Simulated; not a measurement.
## Collinear magnetic orders of 1 ML Fe on Re(0001), hcp site, 2 substrate layers

A self-consistent run ends on one state, which hangs on the start. Several orders of 1 ML Fe on Re(0001), hcp site, 2 substrate layers are therefore started and their energies compared.

Program: an electronic-structure code. Level of theory: PBEsol; plane-wave spin-polarised DFT, collinear, PAW, self-consistent single point; PAW set soft_1. Results are calculated unless marked as measured.

In doubt: couplings from runs with rigid moments are approximate, which bears on exchange couplings and what follows from them.

### 1. Set-up

The cell holds 3 atoms: 2 Re and 1 Fe. Cell: a = 2.761 Å, b = 2.761 Å, c = 18.334 Å, α = 90.0°, β = 90.0°, γ = 120.0°. pseudomorphic film on the measured substrate lattice, hard-sphere layer spacings, unrelaxed, 14 A of vacuum. Vacuum lies along c.

### 2. Order 1, typed as ferro +

The first start has every moment pointing the same way.

Contents of input.yaml:

```yaml
crystal:
  lattice:
    - [2.7608, 0.0, 0.0]
    - [-1.3804, 2.390923, 0.0]
    - [0.0, 0.0, 18.334104]
  atoms:
    - { symbol: Re, position: [0.0, 0.0, 0.381802] }
    - { symbol: Re, position: [0.666667, 0.333333, 0.503384] }
    - { symbol: Fe, position: [0.0, 0.0, 0.618198], spin: 2.8 }
magnetization:
  spin_polarized: true
kpoints:
  mp_grid: { grid: [18, 18, 1] }
hamiltonian:
  xc: pbesol
  pseudopotentials: { kind: paw, paw: { folder: soft_1 }, xc_functional: pbe }
scf:
  occupations: { method: fermi_dirac, width: 0.15 }
  lower_state_search: "off"
checkpoint:
  write: ground.run
  compress: false
  write_wavefunctions: false
  write_every: 100000
output:
  write_density: true
  write_potential: true
  elf: true
  volumetric_format: npy
```

Command:

```
$ dft run input.yaml --threads 4 --pin off --max-ram 8192MiB --backend cpu --events-out ev --progress --plain --runs-dir out
```

Numbers of over 12 decimals in the logs are rounded to 6 here.

The program printed:

```text
Warning: the atoms were moved onto the symmetric positions of the space group found under crystal.symmetry.tolerance 1.0e-5 (fractional; no operation is sought that the atoms, as they stand in a round, miss by more than twice it, and no atom is moved by as much as it), and the run uses the moved positions. Before a round's move an operation carried an atom to 1.84e-6 Å from where it should land, the largest such dist [...]
band count auto-derived: 31 (N_el = 46.0; filled up to band 23; 30 by the electrons, moments and atoms)
Engine: dft, aarch64-unknown-linux-gnu
Pseudopotentials: kind: paw
Pseudopotential: Re, paw, valence charge 15, recommended cutoff 420 eV (normal), soft_1/Re.paw
Pseudopotential: Fe, paw, valence charge 16, recommended cutoff 420 eV (normal), soft_1/Fe.paw
Functional definition: PBEsol
  exchange = pbesol_x
  correlation = pbesol_c
Crystal: 3 atoms, lattice volume = 121.021 Å³
Basis set: ecut = 420 eV, 2359 PW (Γ)
Bands: 31, of which v1, the nominal top of the filled ones, is band 23 counted from 1 (22 counted from 0)
Symmetry: 6 space group operations
Space group: P3m1 (ITA 156), of the structure as read, at distance tolerance 4.9e-5 Å
Magnetic group: BNS 156.49 (UNI 1279), of the structure as read, at distance tolerance 4.9e-5 Å
k-points: 37 of 324 (time reversal used)
Non-local potential: Re, projectors of the file, l = 0: 3, l = 1: 2, l = 2: 2, l = 3: 1
Non-local potential: Fe, projectors of the file, l = 0: 3, l = 1: 2, l = 2: 3, l = 3: 1
PAW form: soft (Blöchl's): semilocal exchange-correlation on the pseudo side does not see the compensation charge
PAW frozen core: Re, regenerated for the run's functional, and the local potential with it (the file was generated under x = pbe(κ = 0.804, μ = 0.219515), c = pbe(β = 0.066725))
PAW frozen core: Fe, regenerated for the run's functional, and the local potential with it (the file was generated under x = pbe(κ = 0.804, μ = 0.219515), c = pbe(β = 0.066725))
PAW one-centre angular grid: Re, 590 points (default); XC on 64 Gauss nodes
PAW one-centre angular grid: Fe, 590 points (default); XC on 64 Gauss nodes
Initial density: superposition of atomic densities (neutral atoms: chi_scale 0, normalization atom)
Starting moments: Σ|m| = 2.8 μB on 1 of 3 sites
Initial wavefunctions: pseudopotential atomic-orbital guess
Functional: x = pbesol(κ = 0.804, μ = 0.123457), c = pbesol(β = 0.046)
SCF iter   1: F=—  HF=-25924.245741 eV  |F-HF|=—  |Δ(HF+E_count)|=         —  Δρ=4.39e-2 (↑2.12e-2 ↓4.39e-2)  dr2=2.08e1  dr2_m=3.34e-1  M=2.277 μB ∫|m|=2.397 μB  β_m=0.30  ethr=3.10e-3  ⟨swp⟩=8.1  Hψ=11524  notcnv=0
preconditioner: auto → LDOS  [metal: Δε(μ)=0.012 eV  Ē_g=6.004 eV  σ=0.150 eV  W_gap=0.02  n_scr=12 (ndim 8)  ℏωp=15.8 eV  f_vac=0.551  D(μ)=4.03/eV (n_scr^D=14)]
spin=Collinear: LDOS preconditioning applied to the charge; magnetization (m = ρ↑ − ρ↓) channel mixes plain (no charge-response kernel on spin).
SCF iter   2: F=—  HF=-25923.207802 eV  |F-HF|=—  |Δ(HF+E_count)|=    1.04e0  Δρ=2.32e-2 (↑1.33e-2 ↓2.32e-2)  dr2=7.46e0  dr2_m=8.31e-2  M=2.373 μB ∫|m|=2.528 μB  β_m=0.30  ethr=3.10e-3  ⟨swp⟩=2.2  Hψ=4142  notcnv=0
SCF iter   3: F=—  HF=-25922.773645 eV  |F-HF|=—  |Δ(HF+E_count)|=   4.34e-1  Δρ=6.64e-3 (↑6.64e-3 ↓6.17e-3)  dr2=3.33e-1  dr2_m=1.61e-2  M=2.492 μB ∫|m|=2.676 μB  β_m=1.00  ethr=3.10e-3  ⟨swp⟩=2.9  Hψ=3795  notcnv=0
SCF iter   4: F=—  HF=-25922.797695 eV  |F-HF|=—  |Δ(HF+E_count)|=   2.41e-2  Δρ=4.30e-3 (↑4.30e-3 ↓3.35e-3)  dr2=1.37e-2  dr2_m=1.23e-2  M=2.558 μB ∫|m|=2.809 μB  β_m=1.00  ethr=7.24e-4  ⟨swp⟩=2.4  Hψ=3768  notcnv=0
SCF iter   5: F=—  HF=-25922.799022 eV  |F-HF|=—  |Δ(HF+E_count)|=   1.33e-3  Δρ=2.50e-3 (↑1.74e-3 ↓2.50e-3)  dr2=2.28e-2  dr2_m=3.57e-3  M=2.610 μB ∫|m|=2.880 μB  β_m=1.00  ethr=2.98e-5  ⟨swp⟩=2.4  Hψ=3701  notcnv=0
SCF iter   6: F=—  HF=-25922.803292 eV  |F-HF|=—  |Δ(HF+E_count)|=   4.27e-3  Δρ=1.56e-3 (↑6.98e-4 ↓1.56e-3)  dr2=1.79e-2  dr2_m=7.13e-4  M=2.636 μB ∫|m|=2.911 μB  β_m=1.00  ethr=2.98e-5  ⟨swp⟩=1.0  Hψ=2305  notcnv=0
SCF iter   7: F=—  HF=-25922.808271 eV  |F-HF|=—  |Δ(HF+E_count)|=   4.98e-3  Δρ=3.30e-4 (↑3.30e-4 ↓2.26e-4)  dr2=1.27e-3  dr2_m=4.71e-5  M=2.640 μB ∫|m|=2.918 μB  β_m=0.30  ethr=2.98e-5  ⟨swp⟩=1.3  Hψ=2348  notcnv=0
Mixer restart at iter 7: flushing history
spin-set hold released at iteration 7 (site moments contracting): the magnetisation degrees of freedom join the quasi-Newton model from the next iteration; the mixer history was flushed
SCF iter   8: F=—  HF=-25922.812216 eV  |F-HF|=—  |Δ(HF+E_count)|=   3.95e-3  Δρ=6.96e-4 (↑4.11e-4 ↓6.96e-4)  dr2=1.89e-3  dr2_m=3.19e-4  M=2.652 μB ∫|m|=2.930 μB  β_m=0.65  ethr=2.76e-6  ⟨swp⟩=1.9  Hψ=2757  notcnv=0
SCF iter   9: F=—  HF=-25922.816243 eV  |F-HF|=—  |Δ(HF+E_count)|=   4.03e-3  Δρ=1.24e-3 (↑5.85e-4 ↓1.24e-3)  dr2=4.66e-3  dr2_m=8.82e-4  M=2.677 μB ∫|m|=2.956 μB  β_m=0.80  ethr=2.76e-6  ⟨swp⟩=2.0  Hψ=3662  notcnv=0
SCF iter  10: F=—  HF=-25922.817373 eV  |F-HF|=—  |Δ(HF+E_count)|=   1.13e-3  Δρ=1.33e-3 (↑9.29e-4 ↓1.33e-3)  dr2=7.87e-3  dr2_m=5.57e-5  M=2.707 μB ∫|m|=2.988 μB  β_m=0.61  ethr=2.76e-6  ⟨swp⟩=2.2  Hψ=4042  notcnv=0
SCF iter  11: F=—  HF=-25922.816826 eV  |F-HF|=—  |Δ(HF+E_count)|=   5.47e-4  Δρ=2.50e-4 (↑2.50e-4 ↓9.76e-5)  dr2=2.23e-4  dr2_m=2.81e-5  M=2.702 μB ∫|m|=2.983 μB  β_m=0.76  ethr=2.76e-6  ⟨swp⟩=2.0  Hψ=3867  notcnv=0
SCF iter  12: F=—  HF=-25922.816873 eV  |F-HF|=—  |Δ(HF+E_count)|=   4.67e-5  Δρ=2.34e-4 (↑2.34e-4 ↓1.33e-4)  dr2=1.64e-4  dr2_m=3.70e-6  M=2.699 μB ∫|m|=2.981 μB  β_m=0.64  ethr=4.85e-7  ⟨swp⟩=2.7  Hψ=3992  notcnv=0
SCF iter  13: F=—  HF=-25922.816861 eV  |F-HF|=—  |Δ(HF+E_count)|=   1.11e-5  Δρ=3.27e-5 (↑3.27e-5 ↓3.00e-5)  dr2=9.73e-7  dr2_m=9.72e-7  M=2.696 μB ∫|m|=2.978 μB  β_m=0.67  ethr=3.56e-7  ⟨swp⟩=2.3  Hψ=2940  notcnv=0
SCF iter  14: F=—  HF=-25922.816870 eV  |F-HF|=—  |Δ(HF+E_count)|=   8.89e-6  Δρ=2.44e-5 (↑8.67e-6 ↓2.44e-5)  dr2=3.09e-6  dr2_m=1.52e-7  M=2.695 μB ∫|m|=2.977 μB  β_m=0.67  ethr=2.12e-9  ⟨swp⟩=3.1  Hψ=4672  notcnv=0
SCF iter  15: F=—  HF=-25922.816870 eV  |F-HF|=—  |Δ(HF+E_count)|=   1.02e-7  Δρ=9.11e-6 (↑4.32e-6 ↓9.11e-6)  dr2=2.90e-7  dr2_m=3.38e-8  M=2.695 μB ∫|m|=2.978 μB  β_m=0.83  ethr=2.12e-9  ⟨swp⟩=1.8  Hψ=2681  notcnv=0
SCF iter  16: F=-25922.816871 eV  HF=-25922.816871 eV  |F-HF|=3.15e-8  |Δ(HF+E_count)|=   1.23e-7  Δρ=2.72e-6 (↑2.28e-6 ↓2.72e-6)  dr2=3.71e-8  dr2_m=1.10e-9  M=2.695 μB ∫|m|=2.978 μB  ethr=2.17e-10  ⟨swp⟩=5.5  Hψ=7066  notcnv=0
SCF 1 converged in 16 iterations: F = -25922.816871 eV  dr2 = 3.71e-8
  greatest PAW one-centre occupation: 1.001 electrons in one spin orbital (limit 2), on the Fe atom at site 2 (counted from 0), in its partial waves of l = 1
WARN: The output density's exchange-correlation potential varies sharply where the density is thin. Do not read a vacuum level from v_tot or v_xc, or from such a field of the output density. On a cell that repeats whose density bears no net charge and no dipole along the vacuum's axis use v_es (v_loc + v_h of the components); under efield.dipole_correction with no amplitude use v_es + v_field, which holds any externa [...]
SCF converged after 16 iterations
Magnetization: 2.6954 μB (24.3477 up, 21.6523 down)
Absolute magnetization: 2.9798 μB (∫|ρ↑−ρ↓|, with the PAW one-centre terms)
Spin contamination: 0.2772 ħ² per cell (⟨S²⟩ above its minimum at these occupations)
Per-site moments (μB) at R_I (Å): [(0.113845, 1.130396), (-0.050132, 1.089168), (2.597061, 1.089168)]
Free energy (F): -25922.816871 eV
Harris-Foulkes:  -25922.816871 eV  (|F-HF|=3.15e-8)
Internal energy: -25922.488712 eV  (E = F + TS)
E sigma→0 (E₀):  -25922.652791 eV
Entropy (-TS):   -0.328159 eV (-109.386 meV/atom)
Fermi energy:    4.522352 eV
--- Per-component energies (eV) ---
  E_band       = -1159.655412
  E_kinetic    = 1366.060779
  E_local      = -42178.132085  (includes V_loc(G=0)·N_el)
  E_nonlocal   = 460.885798
  E_hartree    = 20269.575430
  E_xc         = -812.187848
  E_vxc        = -713.633763  (∫ρ·V_xc dr)
  E_paw        = -18504.369644  (= ΣΔE_a)
  E_vpaw       = -634.006624  (= ΣTr[D̂ρ^β])
  E_aug_tail   = -0.000892  (compensation charges beyond the density's cutoff)
  E_ewald      = 13475.033895
  E_core_change = 0.645855  (= ΣΔE_core)
  E_smearing   = -0.328159  (= −TS)
  E_closure    = 0.000000  (closes the sum)
  Σ components = -25922.816871   (vs F -25922.816871, Δ=0.00e0)
--- Band table (eV; the first three rows and the last of 74) ---
  k-point 0 ↑: bands = [... 19 lower, 2.5116, 2.5496, 3.3562, 3.3562, 3.4992, 3.4992, 3.7010, 4.9739, ... 4 higher]
  k-point 1 ↑: bands = [... 19 lower, 2.5515, 2.5811, 3.1926, 3.4150, 3.4313, 3.5702, 3.7818, 4.8609, ... 4 higher]
  k-point 2 ↑: bands = [... 19 lower, 2.5845, 2.6340, 2.9297, 3.2256, 3.6339, 3.7691, 3.8284, 4.7479, ... 4 higher]
  k-point 36 ↓: bands = [... 19 lower, 3.3192, 4.1364, 4.3842, 4.8122, 6.0535, 6.2723, 6.6546, 7.3220, ... 4 higher]
```

Elapsed: 11 s, on 4 threads of Arm Neoverse V2, shared host; peak memory 0.59 GiB; 43 s of CPU time.

In the SCF lines HF is the Harris–Foulkes energy and dr2 the Hartree energy of the density residual, in eV; the loop may stop once dr2 is under the threshold and the program's other checks hold. Hψ counts applications of the Hamiltonian.

Site moment by atom:

```csv
atom,site moment (μB)
Re1,0.11
Re2,-0.05
Fe3,2.60
```

The run ends ferromagnetic, with moments up to 2.60 μB.

Spin density in the ca plane at fractional y = 0.000, with atoms of Re and Fe within 0.2 Å of it.

Ten even steps from '0' (0.0 e/Å³) to '9' (4.6 e/Å³), each cell a mean:
```
00000000000000000000000000363000000000000000
00000000000000000000000000010000000000000000
00000000000000000000000000000000000000000000
00000000000000000000000000000000000000000000
00000000000000000000000000000000000000000000
00000000000000000000000000000000000000000000
00000000000000000000000000241000000000000000
00000000000000000000000000594000000000000000
```
Columns run along c (18.3 Å), rows up along a (2.8 Å). Atoms in or near the plane, at fractional coordinates: Re at (0.38, 0.00), Fe at (0.62, 0.00).

Valence density in the ca plane at fractional y = 0.000, with atoms of Re and Fe within 0.2 Å of it. It is the smooth field of the valence electrons, not physical close to the nuclei.

Ten steps, logarithmic in the rise over the least value, from '0' (0 e/Å³) to '9' (27 e/Å³), each cell a mean:
```
00000000000000256652111113797200000000000000
00000000000000135542122212464100000000000000
00000000000000123321223211221000000000000000
00000000000000012211234311111000000000000000
00000000000000112221233311111000000000000000
00000000000000134432222211343100000000000000
00000000000000146652112113686200000000000000
00000000000000257753111114898300000000000000
```
Columns run along c (18.3 Å), rows up along a (2.8 Å). Atoms in or near the plane, at fractional coordinates: Re at (0.38, 0.00), Fe at (0.62, 0.00).

ELF in the ca plane at fractional y = 0.000, with atoms of Re and Fe within 0.2 Å of it. It is the smooth field of the valence electrons, not physical close to the nuclei.

Ten even steps from '0' (0.00) to '9' (0.87), each cell a mean:
```
00000000000001277763433432585200000000000000
00000000000011246744433332343111000000000000
00000000000112333334334333222221000000000000
00000000000123444333235323333332100000000000
00000000000123333334234323222322100000000000
00000000000012235534323332232111000000000000
00000000000001267753433432464110000000000000
00000000000001276663444532796200000000000000
```
Columns run along c (18.3 Å), rows up along a (2.8 Å). Atoms in or near the plane, at fractional coordinates: Re at (0.38, 0.00), Fe at (0.62, 0.00).

### 3. Order 2, typed as antiferro q=(0,1/2,0) +−

Wavevectors q are in fractions of the reciprocal vectors of the first cell as typed.

Opposed moments come next; the k mesh has the same density, so that energies compare.

This order needs a doubled cell of 6 atoms.

input.yaml, the sections that differ from step 2:

```yaml
crystal:
  lattice:
    - [2.7608, 0.0, 0.0]
    - [-2.7608, 4.781846, 0.0]
    - [0.0, 0.0, 18.334104]
  atoms:
    - { symbol: Re, position: [0.0, 0.0, 0.381802] }
    - { symbol: Re, position: [0.0, 0.5, 0.381802] }
    - { symbol: Re, position: [0.666667, 0.1666665, 0.503384] }
    - { symbol: Re, position: [0.666667, 0.6666665, 0.503384] }
    - { symbol: Fe, position: [0.0, 0.0, 0.618198], spin: 2.8 }
    - { symbol: Fe, position: [0.0, 0.5, 0.618198], spin: -2.8 }
kpoints:
  mp_grid: { grid: [18, 9, 1] }
# magnetization, hamiltonian, scf, checkpoint: as in step 2
# output: removed
```

The program printed:

```text
[...]
Crystal: 6 atoms, lattice volume = 242.042 Å³
Basis set: ecut = 420 eV, 4719 PW (Γ)
Bands: 61, of which v1, the nominal top of the filled ones, is band 46 counted from 1 (45 counted from 0)
Symmetry: 2 space group operations
[...]
k-points: 50 of 162 (time reversal used)
[...]
Starting moments: Σ|m| = 5.6 μB on 2 of 6 sites
Starting magnetic order: antiferromagnet; a translation exchanges its spin sublattices: spin-degenerate at every k-point
[...]
SCF iter   1: F=—  HF=-51848.463834 eV  |F-HF|=—  |Δ(HF+E_count)|=         —  Δρ=3.26e-2 (↑3.26e-2 ↓3.26e-2)  dr2=3.47e1  dr2_m=6.91e-1  M=0.000 μB ∫|m|=4.711 μB  β_m=0.30  ethr=3.10e-3  ⟨swp⟩=8.6  Hψ=14579  notcnv=0  defer=6
[...]
SCF iter  15: F=-51845.786075 eV  HF=-51845.786075 eV  |F-HF|=1.28e-8  |Δ(HF+E_count)|=   2.20e-8  Δρ=7.52e-7 (↑7.52e-7 ↓7.52e-7)  dr2=1.55e-8  dr2_m=3.91e-10  M=0.000 μB ∫|m|=5.773 μB  ethr=1.09e-10  ⟨swp⟩=1.8  Hψ=8098  notcnv=0
SCF 1 converged in 15 iterations: F = -51845.786075 eV  dr2 = 1.55e-8
[...]
SCF converged after 15 iterations
Magnetization: 0.0000 μB (46.0000 up, 46.0000 down)
Absolute magnetization: 5.7854 μB (∫|ρ↑−ρ↓|, with the PAW one-centre terms)
[...]
Per-site moments (μB) at R_I (Å): [(0.000345385, 1.130396), (-0.000345385, 1.130396), (-0.029970, 1.089168), (0.029970, 1.089168), (2.576639, 1.089168), (-2.576639, 1.089168)]
Free energy (F): -51845.786075 eV
[...]
Internal energy: -51845.202915 eV  (E = F + TS)
E sigma→0 (E₀):  -51845.494495 eV
Entropy (-TS):   -0.583159 eV (-97.193 meV/atom)
Fermi energy:    4.488687 eV
[...]
```

Wall time 18 s (4 threads); peak memory 1.1 GiB.

Site moment by atom:

```csv
atom,site moment (μB)
Re1,0.00
Re2,0.00
Re3,-0.03
Re4,0.03
Fe5,2.58
Fe6,-2.58
```

The run ends antiferromagnetic, with moments up to 2.58 μB, 25.4 meV an atom below the first run in free energy.

### 4. Ranking

Lowest of the starts tried; no proof of the ground state. Ranking, by row:

```csv
typed order,final state,order kept,energy over the lowest (meV an atom),energy (meV a magnetic atom),largest moment (μB),net moment (μB a cell),atoms
"antiferro q=(0,1/2,0) +-",antiferromagnetic,yes,0,0,2.577,0,6
ferro +,ferromagnetic,yes,25.39,76.17,2.597,2.695,3
```

### 5. Summary of results

```
lowest state found                : antiferromagnetic (typed antiferro q=(0,1/2,0) +−)
largest site moment in that state : 2.58 μB
net moment a cell in that state   : 0 μB
next state                        : ferromagnetic, 76.2 meV a magnetic atom higher
```

In words: Of the runs that finished, the antiferromagnetic state from the start «antiferro q=(0,1/2,0) +−» lies lowest, with moments up to 2.58 μB, 76 meV a magnetic atom below the next, a ferromagnetic state. The moments on Fe change by no more than 1 % between the orders, so they keep their size. A coupling run on the lowest state with moments reads a negative rotation (-0.43 meV a cell at q = (0.29, -0.29, 0.00) of its cell, a point of a coarse mesh), so another order, collinear or not, may lie lower; for orders in the ranking the self-consistent energies outweigh this reading. These are free energies at a smearing of 0.15 eV; extrapolated to zero width the step to the next state is 94.5 meV a magnetic atom.

Caveats: Only free energies at a smearing of 0.15 eV are compared; with states at the Fermi level the differences shift at zero width. Only 2 distinct end states were reached, which is no proof of the ground state: further patterns and wavevectors are not in the ranking. The program's own search for lower states was off in the run that this rests on.

[Logs and program files are shortened in this print: banners, set-up blocks, solver, clock and traceback lines can be left out without a mark of their own.]

[Logs are printed without paths, hosts, clocks, repeated set-up lines and the standing remarks that a program may print on its own settings, such as how far it seeks lower states.]

[Hosts, paths, dates, database ids (printed as entryN), source tags and the programs' standing remarks are cut or masked in the printed files.]

[Where a cell is said to come from a database of computed structures, the database is the Materials Project.]
